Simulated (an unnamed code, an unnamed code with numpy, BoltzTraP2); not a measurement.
# Band extrema and thermoelectric coefficients of Ag3SeCl (invented, antiperovskite type), part 2 of 2

How do electrons and holes move in Ag3SeCl (invented, antiperovskite type)? Find the band edges, their curvature and the transport coefficients against doping.

unnamed code; DFT PBEsol, scalar-relativistic, plane waves, PAW.

So far, gap on the ground-state mesh (eV): 1.07 in steps 3, 5 and 7.

## 8. Transport from the interpolated bands (continued)

The density of states has structure finer than the step of the table below, so its rows give means over 0.1 eV, whole bins alone (the curve runs from -1.5 to 2.56 eV). Peaks (eV: height): -0.98: 9.44, -0.22: 8.04.

Table of density of states by energy, zero at the valence-band maximum; means over each step:

```csv
energy (eV),density of states (states/eV/cell)
-1.4,2.60
-1.3,3.07
-1.2,4.15
-1.1,6.45
-1.0,9.00
-0.9,6.87
-0.8,4.69
-0.7,4.20
-0.6,4.47
-0.5,4.22
-0.4,4.68
-0.3,5.92
-0.2,6.50
-0.1,2.32
0.0,0.464
0.1,0
0.2,0
0.3,0
0.4,0
0.5,0
0.6,0
0.7,0
0.8,0
0.9,0
1.0,0
1.1,0.0155
1.2,0.0411
1.3,0.0578
1.4,0.0805
1.5,0.0987
1.6,0.119
1.7,0.146
1.8,0.176
1.9,0.387
2.0,0.611
2.1,0.817
2.2,1.09
2.3,1.61
2.4,2.11
2.5,2.21
```

The hot, lightly doped rows show conduction by both carriers. Its onset is set by the gap, which a semilocal level does not get right.

Settings: bands on 10×10×10 points, 416 star functions (5 a point), sums on 70×70×70; no shift of the gap.

The thermal density-of-states mass of electrons, 0.25 mₑ, agrees with 0.25 mₑ from the curvature and the valley count.

## 9. The same bands in BoltzTraP2

A public code on the same bands checks the own sums.

This step: DFT PBEsol, scalar-relativistic, plane waves, PAW; rigid bands, constant relaxation time (BoltzTraP2 26.3.1).

Launch:

```bash
btp2 -vv -n 4 interpolate -m 5 -e -0.1 -E 0.1 boltztrap.boltztrap
btp2 -vv -n 4 integrate interpolation.bt2 300:1000:300
```

Elapsed: 6.3 s, on 4 threads of Intel Xeon Platinum 8488C (Sapphire Rapids), shared host; peak memory 0.74 GiB.

Resolved: 1.6 or more steps of the interpolation mesh to the thermal or Fermi wavevector, and some 400 points in the thermal shell; interpolated between the rows of .condtens and .halltens to the stated doping; x, y and z agree. Transport, by row:

```csv
T (K),"doping (cm^-3, + holes)",mu - E_VBM (eV),S x (uV/K),sigma/tau x (1/(Ω m s)),kappa_e/tau x (W/(m K s)),"R_H xyz, B along z (cm³/C)",resolved by the mesh
300,-1.00e21,1.961,-33.9,5.70e19,4.40e14,-0.00572,no
300,-3.00e20,1.607,-14.3,2.13e19,1.81e14,-0.0221,no
300,-1.00e20,1.353,-34.4,9.63e18,6.44e13,-0.0596,no
300,-3.00e19,1.202,-73.8,3.27e18,1.75e13,-0.192,no
300,-1.00e19,1.129,-144.9,1.02e18,6.69e12,-0.64,no
300,-1.00e18,1.044,-316.8,1.01e17,6.16e11,-6.64,no
300,1.00e18,0.1365,667.2,2.34e16,1.34e11,7.04,yes
300,1.00e19,0.0765,469.3,2.34e17,1.35e12,0.702,yes
300,3.00e19,0.0471,375.7,7.01e17,4.07e12,0.233,yes
300,1.00e20,0.0126,275.2,2.33e18,1.37e13,0.0692,yes
300,3.00e20,-0.0248,189,6.94e18,4.25e13,0.0224,yes
300,1.00e21,-0.0821,115.3,2.16e19,1.45e14,0.00622,yes
600,-1.00e21,1.947,-51.4,5.76e19,9.01e14,-0.00558,yes
600,-3.00e20,1.6,-39,2.25e19,3.31e14,-0.0209,no
600,-1.00e20,1.344,-72.7,9.10e18,1.17e14,-0.0619,no
600,-3.00e19,1.184,-138,2.95e18,3.57e13,-0.208,no
600,-1.00e19,1.094,-219.7,1.01e18,1.14e13,-0.626,no
600,-1.00e18,0.9581,-410.6,1.01e17,1.12e12,-6.35,no
600,1.00e18,0.3338,774,2.04e16,2.26e11,6.15,yes
600,1.00e19,0.2145,575.9,2.04e17,2.26e12,0.614,yes
600,3.00e19,0.1572,481.7,6.12e17,6.77e12,0.204,yes
600,1.00e20,0.0933,379.3,2.03e18,2.25e13,0.0609,yes
600,3.00e20,0.0317,288.5,6.01e18,6.70e13,0.0199,yes
600,1.00e21,-0.0455,196.8,1.91e19,2.15e14,0.00556,yes
900,-1.00e21,1.924,-72.3,5.70e19,1.40e15,-0.00556,yes
900,-3.00e20,1.585,-63.5,2.22e19,5.04e14,-0.0208,yes
900,-1.00e20,1.328,-105.8,8.76e18,1.68e14,-0.0627,no
900,-3.00e19,1.153,-184.1,2.83e18,4.95e13,-0.209,no
900,-1.00e19,1.041,-270,9.65e17,1.62e13,-0.628,yes
900,-1.00e18,0.8513,-455.8,9.99e16,2.59e12,-6.11,yes
900,1.00e18,0.5562,650.5,2.06e16,5.01e12,0.757,yes
900,1.00e19,0.3792,630,1.80e17,3.03e12,0.518,yes
900,3.00e19,0.2937,537.4,5.37e17,7.63e12,0.174,yes
900,1.00e20,0.1992,434.4,1.78e18,2.48e13,0.0519,yes
900,3.00e20,0.1107,341.4,5.30e18,7.35e13,0.017,yes
900,1.00e21,0.0065,242.6,1.71e19,2.38e14,0.00476,yes
```

Where its mesh resolves the carriers it lies within 3 µV/K of the own sums, in the mean over directions.

## 10. Summary of results

| Quantity | Value |
| --- | --- |
| gap | 1.072 eV, indirect |
| valence-band maximum | M |
| conduction-band minimum | Γ |
| electron masses (mₑ) | 0.253, 0.253, 0.253 |
| hole valleys | 3 |
| hole masses along [100], from the top branch down (mₑ) | 1.74, 1.74 |
| hole masses along [111], from the top branch down (mₑ) | 1.48, 0.499 |
| Seebeck coefficient at 300 K, n-type 1e19 cm⁻³ (x, y, z) | -140, -140, -140 µV/K |
| Seebeck coefficient at 300 K, p-type 1e19 cm⁻³ (x, y, z) | 469, 469, 469 µV/K |

In words: Ag3SeCl (invented, antiperovskite type) has an indirect gap of 1.07 eV at this level, from M to Γ, with conductivity masses of 0.25 mₑ (from the curvature) for electrons and 1.2 mₑ (thermal average) for holes. The conduction valley is nearly isotropic. The valence top is 2-fold degenerate, so holes have several branches whose masses depend on direction. At 1e20 cm⁻³ and 300 K the power factor over τ is larger for holes, by a factor of 14; equal relaxation times are assumed, which favours heavy bands. At low doping and high temperature, carriers excited across this gap cut the Seebeck coefficient and raise the Lorenz number. BoltzTraP2 and the finer own interpolation differ by 1 µV/K in the median over 22 shared points, 2 at most. Between 1e17 and 1e18 cm⁻³ the Seebeck coefficient of holes falls by 198 µV/K, the (k/e) ln 10 = 198 µV/K a decade of a non-degenerate gas. Semilocal functionals usually give gaps that are too small, and light masses that are too light along with them. Spin–orbit coupling is left out, which can shift and split bands of the heavier elements. The structure was built on a prototype and is not known to exist; its stability against other structures was not tested. A zone-centre mode is imaginary: this structure is unstable and would distort. An elastic constant combination is negative: this structure is mechanically unstable.

[Launcher and loader lines and one remark on files are left out of these logs.]

[Logs are printed without paths, hosts, clocks, repeated set-up lines and the standing remarks that a program may print on its own settings, such as how far it seeks lower states.]

[Hosts, paths, dates, database ids (printed as entryN), source tags and the programs' standing remarks are cut or masked in the printed files.]
